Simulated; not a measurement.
**λ, α²F and ρ(T) of CrMo2 in the C11b ordering**

How good a conductor is CrMo2 in the C11b ordering when only phonons scatter, and how much computing does the answer need?

Calculated with an electronic-structure code; DFT LDA, scalar-relativistic, plane waves, PAW.

The structure was built from a prototype and need not be the compound's stable phase.

**1. The starting structure**

Symmetry: I4/mmm, No. 139, tetragonal system. The conventional cell has a = 3.065 Å, b = 3.065 Å, c = 9.196 Å, α = 90.00°, β = 90.00°, γ = 90.00°. Nearest to Cr lie 8 Mo at 2.65 Å. Mo has 4 Mo at 2.65 Å and 4 Cr at 2.65 Å nearest. Farther neighbours are not listed.

As a file:

```cif
data_structure
_symmetry_space_group_name_H-M 'I4/mmm'
_symmetry_Int_Tables_number 139
_cell_length_a 3.0652
_cell_length_b 3.0652
_cell_length_c 9.1957
_cell_angle_alpha 90.000
_cell_angle_beta 90.000
_cell_angle_gamma 90.000
_cell_volume 86.40
loop_
_atom_site_label
_atom_site_type_symbol
_atom_site_symmetry_multiplicity
_atom_site_Wyckoff_symbol
_atom_site_fract_x
_atom_site_fract_y
_atom_site_fract_z
_atom_site_occupancy
Cr1 Cr 2 a 0.00000 0.00000 0.00000 1
Mo1 Mo 4 e 0.00000 0.00000 0.33333 1
```

**2. Rough relaxation**

Large forces or a large pressure at the start call for a first relaxation with loose thresholds.

Contents of input.yaml:

```yaml
crystal:
  lattice:
    - [3.06523, 0.0, 0.0]
    - [0.0, 3.06523, 0.0]
    - [1.53262, 1.53262, 4.59785]
  atoms:
    - { symbol: Cr, position: [0.0, 0.0, 0.0] }
    - { symbol: Mo, position: [0.66666667, 0.66666667, 0.66666667] }
    - { symbol: Mo, position: [0.33333333, 0.33333333, 0.33333333] }
kpoints:
  mp_grid: { grid: [8, 8, 8] }
hamiltonian:
  xc: lda
scf:
  occupations: { method: gaussian, width: 0.1 }
output:
  forces: true
  stress: true
  eigenvalues: true
relax:
  adjacent_minimum: "off"
  f_tol: 0.05
  max_steps: 80
  cell: { stress_tol: 0.5 }
```

Launch:

```console
$ dft run input.yaml --threads 4 --pin off --max-ram 8192MiB --backend cpu --events-out ev --progress --plain --runs-dir out
```

Numbers of over 12 decimals in the logs are rounded to 6 here.

What it wrote:

```text
The last accepted step is kept in <dir> (removed where the run ends without a failure and the disk answers)
Engine: dft, aarch64-unknown-linux-gnu
Pseudopotentials: kind: paw
Pseudopotential: Cr, paw, valence charge 14, recommended cutoff 420 eV (normal), Cr.paw
Pseudopotential: Mo, paw, valence charge 14, recommended cutoff 420 eV (normal), Mo.paw
Functional definition: SPW92
  exchange = slater_x
  correlation = pw_c
Crystal: 3 atoms, lattice volume = 43.200 Å³
Basis set: ecut = 420 eV, 859 PW (Γ)
Bands: 26, of which v1, the nominal top of the filled ones, is band 21 counted from 1 (20 counted from 0)
Symmetry: 16 space group operations
Space group: I4/mmm (ITA 139), of the structure as read, at distance tolerance 3.5e-5 Å
k-points: 59 of 512
Non-local potential: Cr, projectors of the file, l = 0: 3, l = 1: 2, l = 2: 3, l = 3: 1
Non-local potential: Mo, projectors of the file, l = 0: 3, l = 1: 2, l = 2: 2, l = 3: 1
PAW form: soft (Blöchl's): semilocal exchange-correlation on the pseudo side does not see the compensation charge
PAW frozen core: Cr, regenerated for the run's functional, and the local potential with it (the file was generated under x = pbe(κ = 0.804, μ = 0.219515), c = pbe(β = 0.066725))
PAW frozen core: Mo, regenerated for the run's functional, and the local potential with it (the file was generated under x = pbe(κ = 0.804, μ = 0.219515), c = pbe(β = 0.066725))
PAW one-centre angular grid: Cr, 590 points (default); XC on 64 Gauss nodes
PAW one-centre angular grid: Mo, 590 points (default); XC on 64 Gauss nodes
Initial density: superposition of atomic densities (neutral atoms: chi_scale 0, normalization atom), corrected by the library's trained network
Initial wavefunctions: pseudopotential atomic-orbital guess
Functional: x = slater, c = lda
SCF iter   1: F=—  HF=-13008.427349 eV  |F-HF|=—  |Δ(HF+E_count)|=         —  Δρ=9.21e-3  dr2=2.45e-2  ethr=1.77e-3  ⟨swp⟩=4.7  Hψ=5377  notcnv=0
preconditioner: auto → Kerker (q_TF=auto, 2.716 Å⁻¹)  [metal: Δε(μ)=0.013 eV  Ē_g=3.916 eV  σ=0.100 eV  W_gap=0.07  n_scr=10 (ndim 8)  ℏωp=24.0 eV  f_vac=0.000  D(μ)=2.83/eV (n_scr^D=32)]
SCF iter   2: F=—  HF=-13008.426559 eV  |F-HF|=—  |Δ(HF+E_count)|=   7.90e-4  Δρ=5.19e-3  dr2=9.99e-3  ethr=5.84e-5  ⟨swp⟩=2.1  Hψ=2263  notcnv=0
SCF iter   3: F=—  HF=-13008.425379 eV  |F-HF|=—  |Δ(HF+E_count)|=   1.18e-3  Δρ=4.36e-4  dr2=1.77e-4  ethr=2.38e-5  ⟨swp⟩=1.1  Hψ=1511  notcnv=0
SCF iter   4: F=—  HF=-13008.425352 eV  |F-HF|=—  |Δ(HF+E_count)|=   2.69e-5  Δρ=2.17e-4  dr2=4.14e-5  ethr=4.22e-7  ⟨swp⟩=2.1  Hψ=2070  notcnv=0
SCF iter   5: F=—  HF=-13008.425338 eV  |F-HF|=—  |Δ(HF+E_count)|=   1.49e-5  Δρ=4.80e-5  dr2=1.40e-6  ethr=9.87e-8  ⟨swp⟩=2.1  Hψ=1885  notcnv=0
SCF iter   6: F=-13008.425337 eV  HF=-13008.425338 eV  |F-HF|=5.44e-8  |Δ(HF+E_count)|=   7.94e-8  Δρ=1.23e-5  dr2=7.83e-8  ethr=2.38e-10  ⟨swp⟩=4.4  Hψ=5779  notcnv=0
SCF 1 converged in 6 iterations: F = -13008.425337 eV  dr2 = 7.83e-8
  greatest PAW one-centre occupation: 1.000 electrons in one spin orbital (limit 2), on the Cr atom at site 0 (counted from 0), in its partial waves of l = 0
relax step   1: F+E_penalty+E_count = -13008.42533747 eV  Δ(F+E_penalty+E_count) = +0.000e0 eV  max|allowed force component| = 8.157e-1 eV/Å  Δτ_max = 0.0000 Å  P = -11.389 GPa  Ω = 43.200 Å³  (6 SCF iters, dr2 threshold 1.00e-7 eV, accepted)
Crystal: 3 atoms, lattice volume = 39.305 Å³
Basis set: ecut = 420 eV, 747 PW (Γ)
Initial density: handed on by an earlier stage of this run
Initial wavefunctions: those handed on with the density
iter 1 solved again at ethr=3.51e-4 eV; its pass at ethr=3.10e-3 eV (dr2=1.47e-1 eV) is discarded
SCF iter   1: F=—  HF=-13008.435336 eV  |F-HF|=—  |Δ(HF+E_count)|=         —  Δρ=1.71e-2  dr2=1.48e-1  ethr=3.51e-4  ⟨swp⟩=1.0  Hψ=8356  notcnv=0
preconditioner: auto → Kerker (q_TF=auto, 2.759 Å⁻¹)  [metal: Δε(μ)=0.012 eV  Ē_g=4.341 eV  σ=0.100 eV  W_gap=0.07  n_scr=10 (ndim 8)  ℏωp=25.1 eV  f_vac=0.000  D(μ)=2.23/eV (n_scr^D=24)]
SCF iter   2: F=—  HF=-13008.429384 eV  |F-HF|=—  |Δ(HF+E_count)|=   5.95e-3  Δρ=9.79e-3  dr2=5.43e-2  ethr=3.51e-4  ⟨swp⟩=1.8  Hψ=1613  notcnv=0
SCF iter   3: F=—  HF=-13008.424727 eV  |F-HF|=—  |Δ(HF+E_count)|=   4.66e-3  Δρ=1.09e-3  dr2=1.04e-3  ethr=1.29e-4  ⟨swp⟩=1.2  Hψ=1549  notcnv=0
SCF iter   4: F=—  HF=-13008.424651 eV  |F-HF|=—  |Δ(HF+E_count)|=   7.59e-5  Δρ=4.95e-4  dr2=7.77e-5  ethr=2.47e-6  ⟨swp⟩=2.0  Hψ=1852  notcnv=0
SCF iter   5: F=—  HF=-13008.424651 eV  |F-HF|=—  |Δ(HF+E_count)|=   4.49e-9  Δρ=8.83e-5  dr2=5.64e-6  ethr=1.85e-7  ⟨swp⟩=2.0  Hψ=1996  notcnv=0
SCF iter   6: F=-13008.424650 eV  HF=-13008.424650 eV  |F-HF|=1.72e-7  |Δ(HF+E_count)|=   9.41e-7  Δρ=2.17e-5  dr2=2.64e-7  ethr=7.14e-10  ⟨swp⟩=3.5  Hψ=6175  notcnv=0
the search or the solves at the SCF's close seem to have found levels that the self-consistency loop had missed (the run counts 5). By its estimate they hold under 1e-12 electrons; where the run keeps them, the occupations were computed again with them
SCF 2 converged in 6 iterations: F = -13008.424650 eV  dr2 = 2.64e-7
relax step   2: F+E_penalty+E_count = -13008.42464957 eV  Δ(F+E_penalty+E_count) = +6.879e-4 eV  max|allowed force component| = 4.453e-1 eV/Å  Δτ_max = 0.0572 Å  P = +15.110 GPa  Ω = 39.305 Å³  energy of the carried Pulay correction = +1.320e-3 eV  (6 SCF iters, dr2 threshold 3.00e-7 eV, rejected (line search))
Crystal: 3 atoms, lattice volume = 41.270 Å³
Basis set: ecut = 420 eV, 779 PW (Γ)
iter 1 solved again at ethr=5.54e-5 eV; its pass at ethr=3.10e-3 eV (dr2=2.33e-2 eV) is discarded
SCF iter   1: F=—  HF=-13008.532468 eV  |F-HF|=—  |Δ(HF+E_count)|=         —  Δρ=7.43e-3  dr2=2.36e-2  ethr=5.54e-5  ⟨swp⟩=1.1  Hψ=8366  notcnv=0
preconditioner: auto → Kerker (q_TF=auto, 2.736 Å⁻¹)  [metal: Δε(μ)=0.015 eV  Ē_g=4.114 eV  σ=0.100 eV  W_gap=0.08  n_scr=10 (ndim 8)  ℏωp=24.5 eV  f_vac=0.000  D(μ)=2.90/eV (n_scr^D=32)]
SCF iter   2: F=—  HF=-13008.532014 eV  |F-HF|=—  |Δ(HF+E_count)|=   4.53e-4  Δρ=4.33e-3  dr2=9.19e-3  ethr=5.54e-5  ⟨swp⟩=1.0  Hψ=1534  notcnv=0
SCF iter   3: F=—  HF=-13008.531477 eV  |F-HF|=—  |Δ(HF+E_count)|=   5.37e-4  Δρ=4.48e-4  dr2=1.67e-4  ethr=2.19e-5  ⟨swp⟩=1.1  Hψ=1538  notcnv=0
SCF iter   4: F=—  HF=-13008.531468 eV  |F-HF|=—  |Δ(HF+E_count)|=   8.87e-6  Δρ=1.83e-4  dr2=8.76e-6  ethr=3.99e-7  ⟨swp⟩=1.7  Hψ=1769  notcnv=0
SCF iter   5: F=—  HF=-13008.531470 eV  |F-HF|=—  |Δ(HF+E_count)|=   2.17e-6  Δρ=3.56e-5  dr2=9.99e-7  ethr=2.09e-8  ⟨swp⟩=2.0  Hψ=2004  notcnv=0
SCF iter   6: F=—  HF=-13008.531456 eV  |F-HF|=—  |Δ(HF+E_count)|=   1.40e-5  Δρ=7.12e-6  dr2=2.92e-8  ethr=2.38e-9  ⟨swp⟩=2.2  Hψ=1941  notcnv=0
SCF iter   7: F=—  HF=-13008.531456 eV  |F-HF|=—  |Δ(HF+E_count)|=   5.03e-9  Δρ=5.11e-6  dr2=1.39e-8  ethr=7.14e-12  ⟨swp⟩=4.3  Hψ=5299  notcnv=0
SCF iter   8: F=-13008.531456 eV  HF=-13008.531456 eV  |F-HF|=4.06e-10  |Δ(HF+E_count)|=   1.69e-9  Δρ=9.75e-7  dr2=5.22e-10  ethr=7.14e-12  ⟨swp⟩=3.0  Hψ=5085  notcnv=0
SCF 3 converged in 8 iterations: F = -13008.531456 eV  dr2 = 5.22e-10
relax step   3: F+E_penalty+E_count = -13008.53145640 eV  Δ(F+E_penalty+E_count) = -1.061e-1 eV  max|allowed force component| = 1.452e-1 eV/Å  Δτ_max = 0.0382 Å  P = -0.317 GPa  Ω = 41.270 Å³  energy of the carried Pulay correction = +6.389e-4 eV  (8 SCF iters, accepted)
[...]
relax step   4: F+E_penalty+E_count = -13008.53545103 eV  Δ(F+E_penalty+E_count) = -3.995e-3 eV  max|allowed force component| = 3.913e-2 eV/Å  Δτ_max = 0.0062 Å  P = -0.233 GPa  Ω = 41.244 Å³  energy of the carried Pulay correction = +6.477e-4 eV  (6 SCF iters, dr2 threshold 3.00e-7 eV, accepted)
Initial wavefunctions: pseudopotential atomic-orbital guess (no wavefunctions were taken with the density)
iter 1 solved again at ethr=6.70e-8 eV; its pass at ethr=3.10e-3 eV (dr2=2.82e-5 eV) is discarded
SCF iter   1: F=—  HF=-13008.534993 eV  |F-HF|=—  |Δ(HF+E_count)|=         —  Δρ=4.72e-5  dr2=1.18e-7  ethr=6.70e-8  ⟨swp⟩=3.0  Hψ=9473  notcnv=0
preconditioner: auto → Kerker (q_TF=auto, 2.737 Å⁻¹)  [metal: Δε(μ)=0.017 eV  Ē_g=4.117 eV  σ=0.100 eV  W_gap=0.09  n_scr=10 (ndim 8)  ℏωp=24.5 eV  f_vac=0.000  D(μ)=2.71/eV (n_scr^D=32)]
SCF iter   2: F=—  HF=-13008.534985 eV  |F-HF|=—  |Δ(HF+E_count)|=   8.34e-6  Δρ=3.41e-5  dr2=2.60e-7  ethr=2.82e-10  ⟨swp⟩=2.0  Hψ=2793  notcnv=0
SCF iter   3: F=—  HF=-13008.534985 eV  |F-HF|=—  |Δ(HF+E_count)|=   2.65e-8  Δρ=1.34e-5  dr2=6.08e-8  ethr=2.82e-10  ⟨swp⟩=2.0  Hψ=1844  notcnv=0
iter 4 did not close the SCF: its close was put off for the readings that it lacked (scf_convergence_deferred on its scf_iter line)
SCF iter   4: F=-13008.534985 eV  HF=-13008.534985 eV  |F-HF|=5.71e-10  |Δ(HF+E_count)|=   9.49e-9  Δρ=2.63e-6  dr2=1.10e-9  ethr=1.45e-10  ⟨swp⟩=1.6  Hψ=1601  notcnv=0
iter 5 did not close the SCF: its close was put off for the readings that it lacked (scf_convergence_deferred on its scf_iter line)
SCF iter   5: F=-13008.534985 eV  HF=-13008.534985 eV  |F-HF|=1.47e-10  |Δ(HF+E_count)|=  1.66e-10  Δρ=6.36e-7  dr2=1.62e-10  ethr=2.61e-12  ⟨swp⟩=2.1  Hψ=1999  notcnv=0
SCF iter   6: F=-13008.534985 eV  HF=-13008.534985 eV  |F-HF|=3.64e-11  |Δ(HF+E_count)|=  9.09e-12  Δρ=2.76e-7  dr2=3.37e-11  ethr=1.00e-12  ⟨swp⟩=1.1  Hψ=3311  notcnv=0
SCF 5 converged in 6 iterations: F = -13008.534985 eV  dr2 = 3.37e-11
relax step   5: F+E_penalty+E_count = -13008.53498478 eV  Δ(F+E_penalty+E_count) = +4.663e-4 eV  max|allowed force component| = 3.906e-2 eV/Å  Δτ_max = 0.0000 Å  P = -0.259 GPa  Ω = 41.244 Å³  stress off target by 2.74e-1 GPa  SCF on the basis re-selected at this cell (its energy is not comparable with the rows above)  (6 SCF iters)
basis re-selected at this cell: Δ(F+E_penalty+E_count) = +4.663e-4 eV, ΔP = -0.025 GPa vs the last step (what re-selecting the basis moved, of the pressure what is left beyond the Pulay correction that the steps carried, after the strain that the cell walked since its last selection, with what the two solves' SCF thresholds leave and, on support functions, any second-order correction that the steps lacked; it is no m [...]
SCF converged after 6 iterations
Free energy (F): -13008.534985 eV
Harris-Foulkes:  -13008.534985 eV  (|F-HF|=3.64e-11)
Internal energy: -13008.521424 eV  (E = F + TS)
E sigma→0 (E₀):  -13008.528204 eV
Entropy (-TS):   -0.013561 eV (-4.520 meV/atom)
Fermi energy:    21.256440 eV
--- Per-component energies (eV) ---
  E_band       = -220.630828
  E_kinetic    = 1231.407871
  E_local      = -2728.216882  (includes V_loc(G=0)·N_el)
  E_nonlocal   = 379.391850
  E_hartree    = 1035.411005
  E_xc         = -505.793302
  E_vxc        = -638.174833  (∫ρ·V_xc dr)
  E_paw        = -7320.253340  (= ΣΔE_a)
  E_vpaw       = -535.861405  (= ΣTr[D̂ρ^β])
  E_aug_tail   = 0.000436  (compensation charges beyond the density's cutoff)
  E_ewald      = -5101.779819
  E_core_change = 1.310757  (= ΣΔE_core)
  E_smearing   = -0.013561  (= −TS)
  E_closure    = -0.000000  (closes the sum)
  Σ components = -13008.534985   (vs F -13008.534985, Δ=0.00e0)
--- Forces (eV/Å), atoms counted from 1 ---
  atom   1  Cr    -0.00000000    -0.00000000     0.00000000
  atom   2  Mo    -0.00000002    -0.00000002    -0.03905934
  atom   3  Mo     0.00000002     0.00000002     0.03905934
  max |Σ_I F_I| component: 6.94e-18 eV/Å
--- Stress (GPa, compression-positive) ---
       -0.273811       0.000000       0.000000
        0.000000      -0.273811       0.000000
        0.000000       0.000000      -0.228881
  P = ⅓ Tr σ = -0.2588 GPa (-2.588 kbar)
--- Band table (eV; the first three rows and the last of 59) ---
  k-point 0: bands = [... 17 lower, 19.9881, 20.0530, 20.0530, 21.7503, 21.7503, 22.1267, 22.1267, 22.5970, ... 1 higher]
  k-point 1: bands = [... 17 lower, 20.0339, 20.0339, 20.0483, 21.1909, 21.1909, 22.4750, 22.6400, 22.7014, ... 1 higher]
  k-point 2: bands = [... 17 lower, 19.9856, 19.9856, 20.2221, 20.6700, 20.6700, 22.0091, 22.1854, 22.7286, ... 1 higher]
  k-point 58: bands = [... 17 lower, 18.9452, 18.9452, 21.5173, 21.5173, 22.1324, 22.1693, 23.0075, 24.1538, ... 1 higher]
--- Relaxed structure (4 steps of the walk, 3 accepted, 1 SCFs on fresh bases) ---
  F+E_penalty+E_count = -13008.53498478 eV   max|allowed force component| = 3.906e-2 eV/Å   (the final SCF, on the basis selected at the relaxed cell)
  cell:  # Å, volume = 41.2440 Å³
    - [3.021711, -4.4667950949129233e-13, -1.6430021896999999e-6]
    - [-4.466795095715774e-13, 3.021711, -1.6430021897005547e-6]
    - [1.510858, 1.510858, 4.517047]
  atoms:
    - { symbol: Cr, position: [0, 0, 0] }
    - { symbol: Mo, position: [0.661834, 0.661834, 0.676333] }
    - { symbol: Mo, position: [0.338166, 0.338166, 0.323667] }
```

It took 4.1 s on 4 threads of Arm Neoverse V2, shared host; peak memory 0.38 GiB; 15 s of CPU time.

This run has no spin polarisation, although Cr can carry a moment.

Relaxation path:

```csv
step,energy less that of the first step (eV),largest force component (eV/Å),pressure (GPa),volume (Å³)
1,0.0000,0.8157,-11.39,43.20
2,0.0007,0.4453,15.11,39.31
3,-0.1061,0.1452,-0.32,41.27
4,-0.1101,0.0391,-0.23,41.24
5*,-0.1096,0.0391,-0.26,41.24
```

Relaxation steps marked * repeat the geometry before them on a plane-wave basis chosen anew for their cell, so energy and pressure can jump there. Relaxation step 2 was tried and not accepted.

Forces are held to the 16 operations that the run works with; a distortion that breaks them can't arise in this run.

```csv
"conventional cell, symmetrised",before,after,change
a (Å),3.065,3.022,-1.4 %
b (Å),3.065,3.022,-1.4 %
c (Å),9.196,9.034,-1.8 %
volume (Å³/atom),14.40,13.75,-4.5 %
```

The atoms that moved most (Å, as changes of fractional coordinates times the final cell):

```csv
atom,dx,dy,dz,length
Mo2,0.000,0.000,0.044,0.044
Mo3,0.000,0.000,-0.044,0.044
```

Final coordinates:

```
Cr Mo
1.0
     3.02171    0.00000    0.00000
     0.00000    3.02171    0.00000
     1.51086    1.51086    4.51705
Cr Mo
1 2
Direct
  0.00000 0.00000 0.00000
  0.66183 0.66183 0.67633
  0.33817 0.33817 0.32367
```

Numbers from this step:

```yaml
pressure: -0.2588 GPa
volume_per_atom: 13.75 Å³
metallic_on_mesh: yes
gap_on_the_k_mesh: 0 eV
```

The largest force is now 0.039 eV/Å and the largest stress component 0.27 GPa.

(Part 1 of 6 ends here.)

[Logs are printed without paths, hosts, clocks, repeated set-up lines and the standing remarks that a program may print on its own settings, such as how far it seeks lower states.]

[Hosts, paths, dates, database ids (printed as entryN), source tags and the programs' standing remarks are cut or masked in the printed files.]
